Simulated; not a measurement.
# Simulated STM of Pd(110)-(1x3) missing row

Aim: Tersoff-Hamann images and vacuum spectra of Pd(110)-(1x3) missing row.

Calculated with an electronic-structure code; plane-wave DFT, PBEsol, built-in PAW, in the first sound run; inputs show where later runs differ.

## (1) The starting structure

The cell holds 14 atoms: 14 Pd. Cell: a = 11.670 Å, b = 2.751 Å, c = 22.501 Å, α = 90.0°, β = 90.0°, γ = 90.0°. Vacuum lies along c.

## (2) Relaxing the slab

The structure is relaxed first, because levels and dipoles at a surface follow the positions of the outer atoms.

input.yaml reads:

```yaml
crystal:
  lattice:
    - [11.67, 0.0, 0.0]
    - [0.0, 2.7506453788, 0.0]
    - [0.0, 0.0, 22.5012907576]
  atoms:
    - { symbol: Pd, position: [0.0, 0.0, 0.377756107] }
    - { symbol: Pd, position: [0.33333333, 0.0, 0.377756107] }
    - { symbol: Pd, position: [0.66666667, 0.0, 0.377756107] }
    - { symbol: Pd, position: [0.16666667, 0.5, 0.4388780535] }
    - { symbol: Pd, position: [0.5, 0.5, 0.4388780535] }
    - { symbol: Pd, position: [0.83333333, 0.5, 0.4388780535] }
    - { symbol: Pd, position: [0.0, 0.0, 0.5] }
    - { symbol: Pd, position: [0.33333333, 0.0, 0.5] }
    - { symbol: Pd, position: [0.66666667, 0.0, 0.5] }
    - { symbol: Pd, position: [0.16666667, 0.5, 0.5611219465] }
    - { symbol: Pd, position: [0.5, 0.5, 0.5611219465] }
    - { symbol: Pd, position: [0.83333333, 0.5, 0.5611219465] }
    - { symbol: Pd, position: [0.0, 0.0, 0.622243893] }
    - { symbol: Pd, position: [0.33333333, 0.0, 0.622243893] }
kpoints:
  mp_grid: { grid: [3, 10, 1] }
hamiltonian:
  xc: pbesol
scf:
  occupations: { method: fermi_dirac, width: 0.1 }
  convergence: { dr2_threshold: 1.0e-08 }
efield:
  axis: 3
  dipole_correction: true
  ramp_position: 0.97
  ramp_width: 0.06
relax:
  f_tol: 0.015
  max_steps: 90
  constraints: [{ sites: [0, 1, 2, 3, 4, 5] }]
output:
  write_potential: true
  write_density: true
  volumetric_format: npy
```

The run is started by

```console
$ dft run input.yaml --threads 4 --pin off --max-ram 12288MiB --backend cpu --events-out ev --progress --plain --runs-dir out
```

Numbers of over 12 decimals in the logs are rounded to 6 here.

The log of the run:

```text
Engine: dft, aarch64-unknown-linux-gnu
Pseudopotentials: kind: paw
Pseudopotential: Pd, paw, valence charge 18, recommended cutoff 420 eV (normal), Pd.paw
Functional definition: PBEsol
  exchange = pbesol_x
  correlation = pbesol_c
Crystal: 14 atoms, lattice volume = 722.292 Å³
Basis set: ecut = 420 eV, 14181 PW (Γ), exchange–correlation on 160×40×320 points (8 copies of the dense FFT grid, shifted against one another)
Bands: 152, of which v1, the nominal top of the filled ones, is band 126 counted from 1 (125 counted from 0)
Symmetry: 4 space group operations
Space group: Pmm2 (ITA 25), of the structure as read, at distance tolerance 9.0e-5 Å
k-points: 12 of 30
Non-local potential: Pd, projectors of the file, l = 0: 2, l = 1: 2, l = 2: 2, l = 3: 1
PAW form: soft (Blöchl's): semilocal exchange-correlation on the pseudo side does not see the compensation charge
PAW frozen core: Pd, regenerated for the run's functional, and the local potential with it (the file was generated under x = pbe(κ = 0.804, μ = 0.219515), c = pbe(β = 0.066725))
PAW one-centre angular grid: Pd, 590 points (default); XC on 64 Gauss nodes
Initial density: superposition of atomic densities (neutral atoms: chi_scale 0, normalization atom), corrected by the library's trained network
Initial wavefunctions: pseudopotential atomic-orbital guess
Functional: x = pbesol(κ = 0.804, μ = 0.123457), c = pbesol(β = 0.046)
SCF iter   1: F=—  HF=-96685.434320 eV  |F-HF|=—  |Δ(HF+E_count)|=         —  Δρ=9.54e-3  dr2=1.84e0  ethr=1.77e-3  p=-0.021 e·Å  D=-5.22e-3 V/Å  ΔV_dip=0.12 eV  dr2_dipole=3.91e-2  V_vac-E_F(+/−)=4.70/4.58 eV  ⟨swp⟩=8.1  Hψ=7685  notcnv=0  defer=86
efield: sawtooth ramp at fractional position 0.9700 (set: `efield.ramp_position`, or a place that a band, a saddle search or an elastic batch's reference lends), width 0.0600; the density the first Hamiltonian is built on has a dipole p = -0.021 e·Å; the dipole correction subtracts the counter field D = -5.22e-3 V/Å, which shifts the + side's vacuum level by +0.12 eV against the − side's; the planar-averaged density in the ramp window peaks in size at 2.2e-6 e/Å³
preconditioner: auto → LDOS  [metal: Δε(μ)=0.019 eV  Ē_g=6.392 eV  σ=0.100 eV  W_gap=0.05  n_scr=110 (ndim 8)  ℏωp=16.3 eV  f_vac=0.645  D(μ)=28.97/eV (n_scr^D=230)  β→1.0]
SCF iter   2: F=—  HF=-96685.384083 eV  |F-HF|=—  |Δ(HF+E_count)|=   5.02e-2  Δρ=8.33e-3  dr2=5.18e-1  ethr=7.31e-4  p=-0.012 e·Å  D=-3.05e-3 V/Å  ΔV_dip=0.07 eV  dr2_dipole=3.68e-5  V_vac-E_F(+/−)=4.99/4.92 eV  ⟨swp⟩=2.5  Hψ=3120  notcnv=0  defer=125
SCF iter   3: F=—  HF=-96685.304714 eV  |F-HF|=—  |Δ(HF+E_count)|=   7.94e-2  Δρ=3.04e-3  dr2=1.81e-1  ethr=2.06e-4  p=-0.013 e·Å  D=-3.26e-3 V/Å  ΔV_dip=0.07 eV  dr2_dipole=7.93e-4  V_vac-E_F(+/−)=4.91/4.84 eV  ⟨swp⟩=2.0  Hψ=2707  notcnv=0  defer=125
SCF iter   4: F=—  HF=-96685.302392 eV  |F-HF|=—  |Δ(HF+E_count)|=   2.32e-3  Δρ=1.46e-3  dr2=6.73e-2  ethr=7.20e-5  p=-0.013 e·Å  D=-3.14e-3 V/Å  ΔV_dip=0.07 eV  dr2_dipole=1.41e-4  V_vac-E_F(+/−)=4.92/4.85 eV  ⟨swp⟩=1.8  Hψ=2039  notcnv=0  defer=125
SCF iter   5: F=—  HF=-96685.298161 eV  |F-HF|=—  |Δ(HF+E_count)|=   4.23e-3  Δρ=7.43e-4  dr2=8.36e-3  ethr=2.67e-5  p=-0.012 e·Å  D=-2.94e-3 V/Å  ΔV_dip=0.07 eV  dr2_dipole=7.47e-5  V_vac-E_F(+/−)=4.96/4.89 eV  ⟨swp⟩=2.0  Hψ=1827  notcnv=0  defer=125
SCF iter   6: F=—  HF=-96685.298255 eV  |F-HF|=—  |Δ(HF+E_count)|=   9.33e-5  Δρ=2.47e-4  dr2=1.09e-3  ethr=3.32e-6  p=-0.011 e·Å  D=-2.86e-3 V/Å  ΔV_dip=0.06 eV  dr2_dipole=1.90e-5  V_vac-E_F(+/−)=4.95/4.89 eV  ⟨swp⟩=2.1  Hψ=2444  notcnv=0  defer=125
SCF iter   7: F=—  HF=-96685.298286 eV  |F-HF|=—  |Δ(HF+E_count)|=   3.10e-5  Δρ=1.19e-4  dr2=1.79e-4  ethr=4.34e-7  p=-0.012 e·Å  D=-2.96e-3 V/Å  ΔV_dip=0.07 eV  dr2_dipole=3.44e-7  V_vac-E_F(+/−)=4.96/4.89 eV  ⟨swp⟩=1.8  Hψ=2092  notcnv=0  defer=125
SCF iter   8: F=—  HF=-96685.298296 eV  |F-HF|=—  |Δ(HF+E_count)|=   9.97e-6  Δρ=5.76e-5  dr2=5.43e-5  ethr=7.09e-8  p=-0.012 e·Å  D=-2.96e-3 V/Å  ΔV_dip=0.07 eV  dr2_dipole=1.26e-7  V_vac-E_F(+/−)=4.96/4.89 eV  ⟨swp⟩=1.8  Hψ=2151  notcnv=0  defer=125
SCF iter   9: F=—  HF=-96685.298354 eV  |F-HF|=—  |Δ(HF+E_count)|=   5.84e-5  Δρ=2.51e-5  dr2=8.71e-6  ethr=2.16e-8  p=-0.012 e·Å  D=-2.98e-3 V/Å  ΔV_dip=0.07 eV  dr2_dipole=2.48e-8  V_vac-E_F(+/−)=4.95/4.89 eV  ⟨swp⟩=1.7  Hψ=1846  notcnv=0  defer=125
SCF iter  10: F=—  HF=-96685.297991 eV  |F-HF|=—  |Δ(HF+E_count)|=   3.63e-4  Δρ=1.27e-5  dr2=2.29e-6  ethr=3.45e-9  p=-0.012 e·Å  D=-2.98e-3 V/Å  ΔV_dip=0.07 eV  dr2_dipole=3.26e-8  V_vac-E_F(+/−)=4.95/4.89 eV  ⟨swp⟩=2.0  Hψ=2313  notcnv=0  defer=125
SCF iter  11: F=—  HF=-96685.297992 eV  |F-HF|=—  |Δ(HF+E_count)|=   1.21e-6  Δρ=3.50e-6  dr2=2.71e-7  ethr=9.07e-10  p=-0.012 e·Å  D=-2.98e-3 V/Å  ΔV_dip=0.07 eV  dr2_dipole=2.00e-10  V_vac-E_F(+/−)=4.96/4.89 eV  ⟨swp⟩=2.1  Hψ=2283  notcnv=0  defer=125
SCF iter  12: F=—  HF=-96685.297992 eV  |F-HF|=—  |Δ(HF+E_count)|=   1.70e-7  Δρ=1.99e-6  dr2=5.49e-8  ethr=1.08e-10  p=-0.012 e·Å  D=-2.98e-3 V/Å  ΔV_dip=0.07 eV  dr2_dipole=8.16e-12  V_vac-E_F(+/−)=4.96/4.89 eV  ⟨swp⟩=2.3  Hψ=2574  notcnv=0  defer=125
SCF iter  13: F=-96685.297993 eV  HF=-96685.297992 eV  |F-HF|=3.91e-8  |Δ(HF+E_count)|=   5.45e-8  Δρ=7.69e-7  dr2=9.77e-9  ethr=3.97e-12  p=-0.012 e·Å  D=-2.98e-3 V/Å  ΔV_dip=0.07 eV  dr2_dipole=1.90e-10  V_vac-E_F(+/−)=4.96/4.89 eV  ⟨swp⟩=7.3  Hψ=12275  notcnv=0
SCF 1 converged in 13 iterations: F = -96685.297993 eV  dr2 = 9.77e-9
  greatest PAW one-centre occupation: 0.999 electrons in one spin orbital (limit 2), on the Pd atom at site 2 (counted from 0), in its partial waves of l = 0
relax step   1: F+E_penalty+E_count = -96685.29799252 eV  Δ(F+E_penalty+E_count) = +0.000e0 eV  max|allowed force component| = 7.076e-1 eV/Å  Δτ_max = 0.0000 Å  (13 SCF iters, accepted)
Initial density: handed on by an earlier stage of this run
Initial wavefunctions: those handed on with the density
iter 1 solved again at ethr=2.62e-3 eV; its pass at ethr=3.10e-3 eV (dr2=6.61e0 eV) is discarded
SCF iter   1: F=—  HF=-96685.678133 eV  |F-HF|=—  |Δ(HF+E_count)|=         —  Δρ=1.63e-2  dr2=6.37e0  ethr=2.62e-3  p=-0.012 e·Å  D=-2.98e-3 V/Å  ΔV_dip=0.07 eV  dr2_dipole=1.09e0  V_vac-E_F(+/−)=4.89/4.82 eV  ⟨swp⟩=1.0  Hψ=6632  notcnv=0  defer=97
[...]
efield: sawtooth ramp at fractional position 0.9700 (set: `efield.ramp_position`, or a place that a band, a saddle search or an elastic batch's reference lends), width 0.0600; the density the first Hamiltonian is built on has a dipole p = -0.019 e·Å; the dipole correction subtracts the counter field D = -4.65e-3 V/Å, which shifts the + side's vacuum level by +0.10 eV against the − side's; the planar-averaged density in the ramp window peaks in size at 5.2e-6 e/Å³
preconditioner: auto → LDOS  [metal: Δε(μ)=0.005 eV  Ē_g=6.630 eV  σ=0.100 eV  W_gap=0.01  n_scr=110 (ndim 8)  ℏωp=16.3 eV  f_vac=0.649  D(μ)=29.54/eV (n_scr^D=234)  β→1.0]
SCF iter   2: F=—  HF=-96685.443660 eV  |F-HF|=—  |Δ(HF+E_count)|=   7.80e-5  Δρ=3.06e-4  dr2=1.29e-3  ethr=1.13e-6  p=-0.019 e·Å  D=-4.82e-3 V/Å  ΔV_dip=0.11 eV  dr2_dipole=5.83e-5  V_vac-E_F(+/−)=4.98/4.87 eV  ⟨swp⟩=2.0  Hψ=2971  notcnv=0  defer=131
SCF iter   3: F=—  HF=-96685.443410 eV  |F-HF|=—  |Δ(HF+E_count)|=   2.50e-4  Δρ=1.02e-4  dr2=3.42e-4  ethr=5.12e-7  p=-0.018 e·Å  D=-4.63e-3 V/Å  ΔV_dip=0.10 eV  dr2_dipole=3.96e-6  V_vac-E_F(+/−)=4.97/4.87 eV  ⟨swp⟩=2.3  Hψ=2953  notcnv=0  defer=131
SCF iter   4: F=—  HF=-96685.443362 eV  |F-HF|=—  |Δ(HF+E_count)|=   4.76e-5  Δρ=4.47e-5  dr2=5.78e-5  ethr=1.36e-7  p=-0.019 e·Å  D=-4.64e-3 V/Å  ΔV_dip=0.10 eV  dr2_dipole=1.73e-6  V_vac-E_F(+/−)=4.97/4.87 eV  ⟨swp⟩=2.0  Hψ=2512  notcnv=0  defer=131
SCF iter   5: F=—  HF=-96685.443408 eV  |F-HF|=—  |Δ(HF+E_count)|=   4.65e-5  Δρ=1.96e-5  dr2=1.29e-5  ethr=2.29e-8  p=-0.019 e·Å  D=-4.66e-3 V/Å  ΔV_dip=0.10 eV  dr2_dipole=7.35e-8  V_vac-E_F(+/−)=4.97/4.87 eV  ⟨swp⟩=1.4  Hψ=1784  notcnv=0  defer=131
SCF iter   6: F=—  HF=-96685.443038 eV  |F-HF|=—  |Δ(HF+E_count)|=   3.71e-4  Δρ=6.74e-6  dr2=6.48e-7  ethr=5.10e-9  p=-0.019 e·Å  D=-4.66e-3 V/Å  ΔV_dip=0.10 eV  dr2_dipole=3.12e-9  V_vac-E_F(+/−)=4.97/4.87 eV  ⟨swp⟩=1.5  Hψ=1786  notcnv=0  defer=131
SCF iter   7: F=—  HF=-96685.443038 eV  |F-HF|=—  |Δ(HF+E_count)|=   4.15e-7  Δρ=3.04e-6  dr2=1.73e-7  ethr=2.57e-10  p=-0.019 e·Å  D=-4.66e-3 V/Å  ΔV_dip=0.10 eV  dr2_dipole=1.10e-8  V_vac-E_F(+/−)=4.97/4.87 eV  ⟨swp⟩=2.0  Hψ=2494  notcnv=0  defer=131
SCF iter   8: F=—  HF=-96685.443038 eV  |F-HF|=—  |Δ(HF+E_count)|=   1.11e-7  Δρ=1.41e-6  dr2=4.53e-8  ethr=6.87e-11  p=-0.019 e·Å  D=-4.66e-3 V/Å  ΔV_dip=0.10 eV  dr2_dipole=2.80e-9  V_vac-E_F(+/−)=4.97/4.87 eV  ⟨swp⟩=1.9  Hψ=2148  notcnv=0  defer=131
SCF iter   9: F=—  HF=-96685.443038 eV  |F-HF|=—  |Δ(HF+E_count)|=   3.15e-8  Δρ=8.30e-7  dr2=1.05e-8  ethr=1.80e-11  p=-0.019 e·Å  D=-4.66e-3 V/Å  ΔV_dip=0.10 eV  dr2_dipole=2.69e-10  V_vac-E_F(+/−)=4.97/4.87 eV  ⟨swp⟩=1.9  Hψ=2184  notcnv=0  defer=131
SCF iter  10: F=-96685.443038 eV  HF=-96685.443038 eV  |F-HF|=6.61e-9  |Δ(HF+E_count)|=   1.63e-8  Δρ=2.73e-7  dr2=1.34e-9  ethr=3.97e-12  p=-0.019 e·Å  D=-4.66e-3 V/Å  ΔV_dip=0.10 eV  dr2_dipole=5.01e-12  V_vac-E_F(+/−)=4.97/4.87 eV  ⟨swp⟩=8.1  Hψ=10642  notcnv=0
SCF 4 converged in 10 iterations: F = -96685.443038 eV  dr2 = 1.34e-9
relax step   4: F+E_penalty+E_count = -96685.44303833 eV  Δ(F+E_penalty+E_count) = -1.446e-4 eV  max|allowed force component| = 1.389e-2 eV/Å  Δτ_max = 0.0066 Å  (10 SCF iters, accepted)
NSCF: frozen V_eff on 12 k-points
the band table was solved once a step of the walk had ended and its energy, with any forces and stress, was formed, with the checks that follow a solve (9348 applications of the Hamiltonian). They found nothing against the state; the energy, forces and stress were not computed again (output.eigenvalues in the input reference)
WARN: The output density's exchange-correlation potential varies sharply where the density is thin. Do not read a vacuum level from v_tot or v_xc, or from such a field of the output density. On a cell that repeats whose density bears no net charge and no dipole along the vacuum's axis use v_es (v_loc + v_h of the components); under efield.dipole_correction with no amplitude use v_es + v_field, which holds any externa [...]
SCF converged after 10 iterations
Free energy (F): -96685.443038 eV
Harris-Foulkes:  -96685.443038 eV  (|F-HF|=6.61e-9)
Internal energy: -96684.506995 eV  (E = F + TS)
E sigma→0 (E₀):  -96684.975017 eV
Entropy (-TS):   -0.936043 eV (-66.860 meV/atom)
Fermi energy:    2.095574 eV
Dipole field:    D = -0.004662 V/Å  (p = -0.018610 e·Å, saw-weighted, corrected)
Work function:   Φ+ = 4.9744 eV   Φ− = 4.8695 eV
Levels:          The Fermi level and band energies are counted from a zero that moves with the ramp; work functions are not
--- Per-component energies (eV) ---
  E_band       = -6303.833490
  E_kinetic    = 7183.272189
  E_local      = -371363.162915  (includes V_loc(G=0)·N_el)
  E_nonlocal   = 3078.388156
  E_hartree    = 181179.369974
  E_xc         = -2333.702227
  E_vxc        = -2937.545662  (∫ρ·V_xc dr)
  E_paw        = -51593.278119  (= ΣΔE_a)
  E_vpaw       = -4623.258008  (= ΣTr[D̂ρ^β])
  E_aug_tail   = 0.003029  (compensation charges beyond the density's cutoff)
  E_efield     = 0.000043  (sawtooth field / dipole correction)
  E_vefield    = -0.268843  (∫n·V_field dr)
  E_ewald      = 137160.367536
  E_core_change = 4.235337  (= ΣΔE_core)
  E_smearing   = -0.936043  (= −TS)
  E_closure    = 0.000000  (closes the sum)
  Σ components = -96685.443038   (vs F -96685.443038, Δ=0.00e0)
--- Forces (eV/Å), atoms counted from 1 ---
  atom   1  Pd     0.01590197    -0.00000000     0.52277301
  atom   2  Pd    -0.01590197     0.00000000     0.52277301
  atom   3  Pd     0.00000000     0.00000000     0.56539440
  atom   4  Pd     0.00000000    -0.00000000    -0.56003521
  atom   5  Pd     0.24270237    -0.00000000    -0.53902197
  atom   6  Pd    -0.24270237     0.00000000    -0.53902197
  atom   7  Pd     0.01264554     0.00000000     0.00050683
  atom   8  Pd    -0.01264554    -0.00000000     0.00050683
  atom   9  Pd     0.00000000     0.00000000     0.00248364
  atom  10  Pd    -0.00000000    -0.00000000    -0.00035250
  atom  11  Pd     0.00322397    -0.00000000     0.01388550
  atom  12  Pd    -0.00322397     0.00000000     0.01388550
  atom  13  Pd     0.00291599     0.00000000    -0.00188261
  atom  14  Pd    -0.00291599    -0.00000000    -0.00188261
  max |Σ_I F_I| component: 1.18e-5 eV/Å
--- Band table (eV; the first three rows and the last of 12) ---
  k-point 0: bands = [... 122 lower, 1.7821, 1.8110, 1.8690, 1.9525, 1.9665, 2.0709, 2.1029, 2.1194, ... 22 higher]
  k-point 1: bands = [... 122 lower, 1.6997, 1.7818, 1.8335, 1.9364, 2.0181, 2.0202, 2.0450, 2.1055, ... 22 higher]
  k-point 2: bands = [... 122 lower, 1.6916, 1.7602, 1.8079, 1.8595, 1.8977, 1.9748, 2.0094, 2.2934, ... 22 higher]
  k-point 11: bands = [... 122 lower, 2.2258, 2.2402, 2.2446, 2.2519, 4.3220, 4.5479, 4.5726, 4.7188, ... 22 higher]
--- Relaxed structure (4 steps of the walk, 4 accepted, 0 SCFs on fresh bases) ---
  F+E_penalty+E_count = -96685.44303833 eV   max|allowed force component| = 1.389e-2 eV/Å
  atoms:
    - { symbol: Pd, position: [1.6666666697544891e-9, 0.0, 0.377756] }
    - { symbol: Pd, position: [0.333333, 0.0, 0.377756] }
    - { symbol: Pd, position: [0.666667, 0.0, 0.377756] }
    - { symbol: Pd, position: [0.166667, 0.5, 0.438878] }
    - { symbol: Pd, position: [0.500000, 0.5, 0.438878] }
    - { symbol: Pd, position: [0.833333, 0.5, 0.438878] }
    - { symbol: Pd, position: [0.000129276, 0, 0.497271] }
    - { symbol: Pd, position: [0.333204, 0, 0.497271] }
    - { symbol: Pd, position: [0.666667, 0, 0.501190] }
    - { symbol: Pd, position: [0.166667, 0.5, 0.562289] }
    - { symbol: Pd, position: [0.504249, 0.5, 0.560457] }
    - { symbol: Pd, position: [0.829084, 0.5, 0.560457] }
    - { symbol: Pd, position: [-0.00391325, 9.216260858958034e-19, 0.614374] }
    - { symbol: Pd, position: [0.337247, -9.216260858958032e-19, 0.614374] }
```

The job ended after 3.3 min (4 threads of Arm Neoverse V1, shared host; peak memory 2.5 GiB).

Step by step:

| step | energy less that of the first step (eV) | largest force component (eV/Å) |
| --- | --- | --- |
| 1 | 0.0000 | 0.7076 |
| 2 | -0.1305 | 0.2874 |
| 3 | -0.1449 | 0.0227 |
| 4 | -0.1450 | 0.0139 |

Forces are held to the 4 operations that the run works with; a distortion that breaks them can't arise in this run.

The atoms that moved most (Å):

| atom | dx | dy | dz | length |
| --- | --- | --- | --- | --- |
| Pd14 | 0.046 | 0.000 | -0.177 | 0.183 |
| Pd13 | -0.046 | 0.000 | -0.177 | 0.183 |
| Pd7 | 0.002 | 0.000 | -0.061 | 0.061 |
| Pd8 | -0.002 | 0.000 | -0.061 | 0.061 |
| Pd11 | 0.050 | 0.000 | -0.015 | 0.052 |
| Pd12 | -0.050 | 0.000 | -0.015 | 0.052 |
| Pd9 | 0.000 | 0.000 | 0.027 | 0.027 |
| Pd10 | 0.000 | 0.000 | 0.026 | 0.026 |

Numbers from this step:

| Property | Result |
| --- | --- |
| energy at zero smearing | -96684.9750 eV |
| work function, upper face | 4.974 eV |
| work function, lower face | 4.869 eV |
| dipole along the normal | -0.01861 e·Å |
| step between the vacuum levels | 0.1049 eV |

The relaxation took 4 steps and lowered the energy by 0.15 eV; the largest force on the free atoms ends at 0.014 eV/Å.

The work function of the upper face is 4.97 eV.

[end of part 1 of 3]

[Logs are printed without paths, hosts, clocks, repeated set-up lines and the standing remarks that a program may print on its own settings, such as how far it seeks lower states.]

[Hosts, paths, dates, database ids (printed as entryN), source tags and the programs' standing remarks are cut or masked in the printed files.]
